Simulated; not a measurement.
# 1 ML Cr on Nb(001), 1 substrate layers: which magnetic order is lowest

A self-consistent run ends on one state, which hangs on the start. Several orders of 1 ML Cr on Nb(001), 1 substrate layers are therefore started and their energies compared.

Calculated with an electronic-structure code; PBE; plane-wave spin-polarised DFT, collinear, PAW, self-consistent single point; PAW set soft_1.

### Step 1. The starting structure

The cell holds 2 atoms: 1 Nb and 1 Cr. Its edges and angles: a = 3.328 Å, b = 3.328 Å, c = 15.366 Å, α = 90.0°, β = 90.0°, γ = 90.0°. pseudomorphic film on a typed substrate lattice, hard-sphere layer spacings, unrelaxed, 14 A of vacuum. Vacuum lies along c.

### Step 2. Order 1, typed as ferro +

The density is converged from the given moments; the state reached depends on that start.

All moments start parallel, the simplest order.

Contents of input.yaml:

```yaml
crystal:
  lattice:
    - [3.3279, 0.0, 0.0]
    - [0.0, 3.3279, 0.0]
    - [0.0, 0.0, 15.366202]
  atoms:
    - { symbol: Nb, position: [0.0, 0.0, 0.455545] }
    - { symbol: Cr, position: [0.5, 0.5, 0.544455], spin: 2.5 }
magnetization:
  spin_polarized: true
kpoints:
  mp_grid: { grid: [12, 12, 1] }
hamiltonian:
  xc: pbe
  pseudopotentials: { kind: paw, paw: { folder: soft_1 } }
scf:
  occupations: { method: fermi_dirac, width: 0.1 }
  lower_state_search: "off"
checkpoint:
  write: ground.run
  compress: false
  write_wavefunctions: false
  write_every: 100000
```

Launch:

```bash
$ dft run input.yaml --threads 4 --pin off --max-ram 8192MiB --backend cpu --events-out ev --progress --plain --runs-dir out
```

Numbers of over 12 decimals in the logs are rounded to 6 here.

The program printed:

```text
Engine: dft, aarch64-unknown-linux-gnu
Pseudopotentials: kind: paw
Pseudopotential: Nb, paw, valence charge 13, recommended cutoff 420 eV (normal), soft_1/Nb.paw
Pseudopotential: Cr, paw, valence charge 14, recommended cutoff 420 eV (normal), soft_1/Cr.paw
Functional definition: PBE
  parameter kappa = 0.804
  parameter beta = 0.066725
  exchange = pbe_x(kappa = kappa, mu = beta*pi^2/3)
  correlation = pbe_c(beta = beta)
Crystal: 2 atoms, lattice volume = 170.179 Å³
Basis set: ecut = 420 eV, 3371 PW (Γ)
Bands: 19, of which v1, the nominal top of the filled ones, is band 14 counted from 1 (13 counted from 0)
Symmetry: 8 space group operations
Space group: P4mm (ITA 99), of the structure as read, at distance tolerance 5.5e-5 Å
Magnetic group: BNS 99.163 (UNI 823), of the structure as read, at distance tolerance 5.5e-5 Å
k-points: 28 of 144
Non-local potential: Nb, projectors of the file, l = 0: 3, l = 1: 2, l = 2: 2, l = 3: 1
Non-local potential: Cr, projectors of the file, l = 0: 3, l = 1: 2, l = 2: 3, l = 3: 1
PAW form: soft (Blöchl's): semilocal exchange-correlation on the pseudo side does not see the compensation charge
PAW one-centre angular grid: Nb, 590 points (default); XC on 64 Gauss nodes
PAW one-centre angular grid: Cr, 590 points (default); XC on 64 Gauss nodes
Initial density: superposition of atomic densities (neutral atoms: chi_scale 0, normalization atom)
Starting moments: Σ|m| = 2.5 μB on 1 of 2 sites
Initial wavefunctions: pseudopotential atomic-orbital guess
Functional: x = pbe(κ = 0.804, μ = 0.219515), c = pbe(β = 0.066725)
SCF iter   1: F=—  HF=-7928.156428 eV  |F-HF|=—  |Δ(HF+E_count)|=         —  Δρ=6.19e-2 (↑6.19e-2 ↓2.04e-2)  dr2=1.27e1  dr2_m=1.14e0  M=1.387 μB ∫|m|=2.206 μB  β_m=0.30  ethr=3.10e-3  ⟨swp⟩=6.9  Hψ=5382  notcnv=0
preconditioner: auto → LDOS  [metal: Δε(μ)=0.015 eV  Ē_g=3.459 eV  σ=0.100 eV  W_gap=0.04  n_scr=20 (ndim 8)  ℏωp=9.4 eV  f_vac=0.623  D(μ)=3.04/eV (n_scr^D=8)]
spin=Collinear: LDOS preconditioning applied to the charge; magnetization (m = ρ↑ − ρ↓) channel mixes plain (no charge-response kernel on spin).
SCF iter   2: F=—  HF=-7926.360514 eV  |F-HF|=—  |Δ(HF+E_count)|=    1.80e0  Δρ=1.91e-2 (↑1.91e-2 ↓1.33e-2)  dr2=1.96e0  dr2_m=1.73e-1  M=1.508 μB ∫|m|=2.760 μB  β_m=0.30  ethr=3.10e-3  ⟨swp⟩=2.4  Hψ=2559  notcnv=0
SCF iter   3: F=—  HF=-7926.043067 eV  |F-HF|=—  |Δ(HF+E_count)|=   3.17e-1  Δρ=1.09e-2 (↑1.09e-2 ↓9.44e-3)  dr2=8.26e-1  dr2_m=6.25e-2  M=1.533 μB ∫|m|=3.048 μB  β_m=1.00  ethr=3.10e-3  ⟨swp⟩=2.0  Hψ=1748  notcnv=0
SCF iter   4: F=—  HF=-7926.105837 eV  |F-HF|=—  |Δ(HF+E_count)|=   6.28e-2  Δρ=8.56e-3 (↑3.78e-3 ↓8.56e-3)  dr2=1.87e-1  dr2_m=4.22e-2  M=1.359 μB ∫|m|=3.599 μB  β_m=1.00  ethr=3.06e-3  ⟨swp⟩=2.6  Hψ=1865  notcnv=0
SCF iter   5: F=—  HF=-7926.160496 eV  |F-HF|=—  |Δ(HF+E_count)|=   5.47e-2  Δρ=6.66e-3 (↑6.66e-3 ↓4.27e-3)  dr2=2.88e-2  dr2_m=3.94e-2  M=1.255 μB ∫|m|=4.045 μB  β_m=1.00  ethr=6.93e-4  ⟨swp⟩=2.0  Hψ=1510  notcnv=0
SCF iter   6: F=—  HF=-7926.205088 eV  |F-HF|=—  |Δ(HF+E_count)|=   4.46e-2  Δρ=2.81e-3 (↑2.58e-3 ↓2.81e-3)  dr2=4.60e-3  dr2_m=1.07e-2  M=1.161 μB ∫|m|=4.310 μB  β_m=1.00  ethr=1.07e-4  ⟨swp⟩=2.3  Hψ=1919  notcnv=0
SCF iter   7: F=—  HF=-7926.226863 eV  |F-HF|=—  |Δ(HF+E_count)|=   2.18e-2  Δρ=2.96e-3 (↑2.96e-3 ↓1.77e-3)  dr2=5.83e-3  dr2_m=8.05e-3  M=1.138 μB ∫|m|=4.500 μB  β_m=0.30  ethr=1.70e-5  ⟨swp⟩=2.1  Hψ=1529  notcnv=0
Mixer restart at iter 7: flushing history
spin-set hold released at iteration 7 (site moments contracting): the magnetisation degrees of freedom join the quasi-Newton model from the next iteration; the mixer history was flushed
SCF iter   8: F=—  HF=-7926.242608 eV  |F-HF|=—  |Δ(HF+E_count)|=   1.57e-2  Δρ=2.64e-3 (↑2.64e-3 ↓1.97e-3)  dr2=2.63e-3  dr2_m=7.88e-3  M=1.139 μB ∫|m|=4.551 μB  β_m=0.55  ethr=1.70e-5  ⟨swp⟩=1.8  Hψ=1236  notcnv=0
SCF iter   9: F=—  HF=-7926.266299 eV  |F-HF|=—  |Δ(HF+E_count)|=   2.37e-2  Δρ=2.38e-3 (↑2.38e-3 ↓1.25e-3)  dr2=3.04e-3  dr2_m=5.01e-3  M=1.148 μB ∫|m|=4.754 μB  β_m=0.82  ethr=9.75e-6  ⟨swp⟩=2.1  Hψ=2035  notcnv=0
SCF iter  10: F=—  HF=-7926.268848 eV  |F-HF|=—  |Δ(HF+E_count)|=   2.55e-3  Δρ=5.03e-4 (↑4.51e-4 ↓5.03e-4)  dr2=1.73e-3  dr2_m=4.55e-5  M=1.145 μB ∫|m|=4.864 μB  β_m=0.83  ethr=9.75e-6  ⟨swp⟩=2.4  Hψ=2141  notcnv=0
SCF iter  11: F=—  HF=-7926.269018 eV  |F-HF|=—  |Δ(HF+E_count)|=   1.69e-4  Δρ=1.44e-4 (↑5.99e-5 ↓1.44e-4)  dr2=5.62e-5  dr2_m=8.04e-6  M=1.147 μB ∫|m|=4.879 μB  β_m=0.89  ethr=6.39e-6  ⟨swp⟩=1.2  Hψ=1084  notcnv=0
SCF iter  12: F=—  HF=-7926.269028 eV  |F-HF|=—  |Δ(HF+E_count)|=   1.01e-5  Δρ=2.65e-5 (↑2.65e-5 ↓1.98e-5)  dr2=2.28e-6  dr2_m=4.67e-7  M=1.148 μB ∫|m|=4.889 μB  β_m=0.79  ethr=2.08e-7  ⟨swp⟩=2.1  Hψ=1446  notcnv=0
SCF iter  13: F=—  HF=-7926.269028 eV  |F-HF|=—  |Δ(HF+E_count)|=   2.73e-7  Δρ=1.01e-5 (↑1.01e-5 ↓6.49e-6)  dr2=1.23e-7  dr2_m=8.41e-8  M=1.148 μB ∫|m|=4.890 μB  β_m=0.90  ethr=8.44e-9  ⟨swp⟩=2.4  Hψ=1872  notcnv=0
SCF iter  14: F=—  HF=-7926.269028 eV  |F-HF|=—  |Δ(HF+E_count)|=   2.26e-7  Δρ=7.46e-6 (↑7.46e-6 ↓2.40e-6)  dr2=1.35e-7  dr2_m=2.13e-8  M=1.148 μB ∫|m|=4.890 μB  β_m=0.82  ethr=3.70e-10  ⟨swp⟩=2.9  Hψ=2198  notcnv=0
SCF iter  15: F=-7926.269028 eV  HF=-7926.269028 eV  |F-HF|=4.35e-8  |Δ(HF+E_count)|=   1.80e-9  Δρ=4.02e-6 (↑4.02e-6 ↓9.77e-7)  dr2=4.65e-8  dr2_m=5.53e-9  M=1.148 μB ∫|m|=4.890 μB  ethr=3.70e-10  ⟨swp⟩=1.0  Hψ=2427  notcnv=0
SCF 1 converged in 15 iterations: F = -7926.269028 eV  dr2 = 4.65e-8
  greatest PAW one-centre occupation: 1.000 electrons in one spin orbital (limit 2), on the Cr atom at site 1 (counted from 0), in its partial waves of l = 0
SCF converged after 15 iterations
Magnetization: 1.1479 μB (14.0740 up, 12.9260 down)
Absolute magnetization: 4.8896 μB (∫|ρ↑−ρ↓|, with the PAW one-centre terms)
Spin contamination: 1.3942 ħ² per cell (⟨S²⟩ above its minimum at these occupations)
Per-site moments (μB) at R_I (Å): [(-1.152569, 1.122424), (2.755018, 1.122424)]
Free energy (F): -7926.269028 eV
Harris-Foulkes:  -7926.269028 eV  (|F-HF|=4.35e-8)
Internal energy: -7926.175249 eV  (E = F + TS)
E sigma→0 (E₀):  -7926.222138 eV
Entropy (-TS):   -0.093779 eV (-46.890 meV/atom)
Fermi energy:    0.324436 eV
--- Per-component energies (eV) ---
  E_band       = -699.923727
  E_kinetic    = 665.179242
  E_local      = -12566.809738  (includes V_loc(G=0)·N_el)
  E_nonlocal   = 144.887486
  E_hartree    = 5895.299771
  E_xc         = -274.703862
  E_vxc        = -338.707500  (∫ρ·V_xc dr)
  E_paw        = -4305.680881  (= ΣΔE_a)
  E_vpaw       = -395.064453  (= ΣTr[D̂ρ^β])
  E_aug_tail   = 0.000905  (compensation charges beyond the density's cutoff)
  E_ewald      = 2515.651829
  E_smearing   = -0.093779  (= −TS)
  E_closure    = -0.000000  (closes the sum)
  Σ components = -7926.269028   (vs F -7926.269028, Δ=0.00e0)
```

It took 6.7 s on 4 threads of Arm Neoverse V1, shared host; peak memory 0.46 GiB.

Site moment by atom:

```tsv
atom	site moment (μB)
Nb1	-1.15
Cr2	2.76
```

The run ends ferrimagnetic, with moments up to 2.76 μB.

### Step 3. Order 2, typed as antiferro q=(1/2,1/2,0) +−

Wavevectors q are in fractions of the reciprocal vectors of the first cell as typed.

Now an order with opposed moments, at the same cutoff and smearing.

The cell is doubled to 4 atoms to hold this order.

input.yaml, the sections that differ from step 2:

```yaml
crystal:
  lattice:
    - [6.6558, 0.0, 0.0]
    - [3.3279, 3.3279, 0.0]
    - [0.0, 0.0, 15.366202]
  atoms:
    - { symbol: Nb, position: [0.0, 0.0, 0.455545] }
    - { symbol: Nb, position: [0.5, 0.0, 0.455545] }
    - { symbol: Cr, position: [0.0, 0.5, 0.544455], spin: 2.5 }
    - { symbol: Cr, position: [0.5, 0.5, 0.544455], spin: -2.5 }
kpoints:
  mp_grid: { grid: [6, 12, 1] }
# magnetization, hamiltonian, scf, checkpoint: as in step 2
```

The program printed:

```text
[...]
Crystal: 4 atoms, lattice volume = 340.359 Å³
Basis set: ecut = 420 eV, 6635 PW (Γ)
Bands: 36, of which v1, the nominal top of the filled ones, is band 27 counted from 1 (26 counted from 0)
Symmetry: 8 space group operations
[...]
k-points: 16 of 72
[...]
Starting moments: Σ|m| = 5 μB on 2 of 4 sites
Starting magnetic order: antiferromagnet; a translation exchanges its spin sublattices: spin-degenerate at every k-point
[...]
the translation (0.5, 0, 0) carries every atom to within crystal.symmetry.tolerance of an atom of its element with the starting moment reversed, but both spin channels are solved: the dense FFT box has an odd point count along it
SCF iter   1: F=—  HF=-15856.180737 eV  |F-HF|=—  |Δ(HF+E_count)|=         —  Δρ=4.82e-2 (↑4.82e-2 ↓4.82e-2)  dr2=2.76e1  dr2_m=2.57e0  M=-0.000 μB ∫|m|=3.858 μB  β_m=0.30  ethr=3.10e-3  ⟨swp⟩=7.8  Hψ=5230  notcnv=0
[...]
SCF iter  16: F=-15851.939231 eV  HF=-15851.939231 eV  |F-HF|=1.06e-8  |Δ(HF+E_count)|=   1.21e-8  Δρ=1.11e-6 (↑8.01e-7 ↓1.11e-6)  dr2=1.68e-8  dr2_m=1.10e-9  M=0.000 μB ∫|m|=6.065 μB  ethr=1.85e-10  ⟨swp⟩=2.7  Hψ=2280  notcnv=0
SCF 1 converged in 16 iterations: F = -15851.939231 eV  dr2 = 1.68e-8
[...]
SCF converged after 16 iterations
Magnetization: 0.0001 μB (27.0001 up, 26.9999 down)
Absolute magnetization: 6.0835 μB (∫|ρ↑−ρ↓|, with the PAW one-centre terms)
[...]
Per-site moments (μB) at R_I (Å): [(5.4121401968388173e-5, 1.122424), (5.4121401967968364e-5, 1.122424), (2.396864, 1.122424), (-2.396946, 1.122424)]
Free energy (F): -15851.939231 eV
[...]
Internal energy: -15851.655463 eV  (E = F + TS)
E sigma→0 (E₀):  -15851.797347 eV
Entropy (-TS):   -0.283768 eV (-70.942 meV/atom)
Fermi energy:    0.213141 eV
[...]
```

It took 12 s on 4 threads; peak memory 0.76 GiB; 47 s of CPU time.

Site moment by atom:

```tsv
atom	site moment (μB)
Nb1	0.00
Nb2	0.00
Cr3	2.40
Cr4	-2.40
```

The run ends antiferromagnetic, with moments up to 2.40 μB, 150 meV an atom above the first run in free energy.

### Step 4. Order 3, typed as antiferro q=(0,1/2,0) +−

A self-consistent run from these starting moments shows which magnetic state they lead to.

The cell is doubled to 4 atoms to hold this order.

This run holds the same structure in another cell (a 6.656 → 3.328 Å, b 4.706 → 6.656 Å, γ 45.0 → 90.0°).

input.yaml, the sections that differ from step 3:

```yaml
crystal:
  lattice:
    - [3.3279, 0.0, 0.0]
    - [0.0, 6.6558, 0.0]
    - [0.0, 0.0, 15.366202]
  atoms:
    - { symbol: Nb, position: [0.0, 0.0, 0.455545] }
    - { symbol: Nb, position: [0.0, 0.5, 0.455545] }
    - { symbol: Cr, position: [0.5, 0.25, 0.544455], spin: 2.5 }
    - { symbol: Cr, position: [0.5, 0.75, 0.544455], spin: -2.5 }
kpoints:
  mp_grid: { grid: [12, 6, 1] }
# magnetization, hamiltonian, scf, checkpoint: as in step 3
```

The program printed:

```text
[...]
Crystal: 4 atoms, lattice volume = 340.359 Å³
Basis set: ecut = 420 eV, 6667 PW (Γ)
Bands: 36, of which v1, the nominal top of the filled ones, is band 27 counted from 1 (26 counted from 0)
Symmetry: 4 space group operations
[...]
k-points: 28 of 72
[...]
Starting moments: Σ|m| = 5 μB on 2 of 4 sites
[...]
Absolute magnetization: 6.4059 μB (∫|ρ↑−ρ↓|, with the PAW one-centre terms)
[...]
Per-site moments (μB) at R_I (Å): [(-8.59945128977898e-6, 1.122424), (-8.599451289968574e-6, 1.122424), (2.553974, 1.122424), (-2.553970, 1.122424)]
Free energy (F): -15851.850664 eV
[...]
Internal energy: -15851.528230 eV  (E = F + TS)
E sigma→0 (E₀):  -15851.689447 eV
Entropy (-TS):   -0.322434 eV (-80.608 meV/atom)
Fermi energy:    0.131601 eV
[...]
[key lines of the parts left out:]
SCF converged after 16 iterations
Magnetization: -0.0000 μB (27.0000 up, 27.0000 down)
```

Elapsed: 21 s, on 4 threads; peak memory 0.89 GiB.

Site moment by atom:

```tsv
atom	site moment (μB)
Nb1	0.00
Nb2	0.00
Cr3	2.55
Cr4	-2.55
```

The run ends antiferromagnetic, with moments up to 2.55 μB, 172 meV an atom above the first run in free energy.

### Step 5. The states side by side

Lowest of the starts tried; no proof of the ground state. Ranking, by row:

```tsv
typed order	final state	order kept	energy over the lowest (meV an atom)	energy (meV a magnetic atom)	largest moment (μB)	net moment (μB a cell)	atoms
ferro +	ferrimagnetic	yes	0	0	2.755	1.148	2
antiferro q=(1/2,1/2,0) +-	antiferromagnetic	yes	149.7	299.4	2.397	0	4
antiferro q=(0,1/2,0) +-	antiferromagnetic	yes	171.8	343.7	2.554	0	4
```

### Step 6. What came out

```json
{
  "lowest state found": "ferrimagnetic (typed ferro +)",
  "largest site moment in that state": "2.76 μB",
  "net moment a cell in that state": "1.15 μB",
  "next state": "antiferromagnetic, 299 meV a magnetic atom higher"
}
```

**Reading.** Of the runs that finished, the ferrimagnetic state from the start «ferro +» lies lowest, with moments up to 2.76 μB, 299 meV a magnetic atom below the next, an antiferromagnetic state. The moment on Cr2 and its copies runs from 2.40 to 2.76 μB over the orders, a modest change.

To bear in mind: Only free energies at a smearing of 0.1 eV are compared; with states at the Fermi level the differences shift at zero width. Only the starts of this study were tried, which is no proof of the ground state: further patterns and wavevectors are not in the ranking. The self-consistent state leaves out spin–orbit coupling, though moments sit on 4d or 5d atoms. The program's own search for lower states was off in the run that this rests on.

[Logs and program files are shortened in this print: banners, set-up blocks, solver, clock and traceback lines can be left out without a mark of their own.]

[Logs are printed without paths, hosts, clocks, repeated set-up lines and the standing remarks that a program may print on its own settings, such as how far it seeks lower states.]

[Hosts, paths, dates, database ids (printed as entryN), source tags and the programs' standing remarks are cut or masked in the printed files.]

[Where a cell is said to come from a database of computed structures, the database is the Materials Project.]
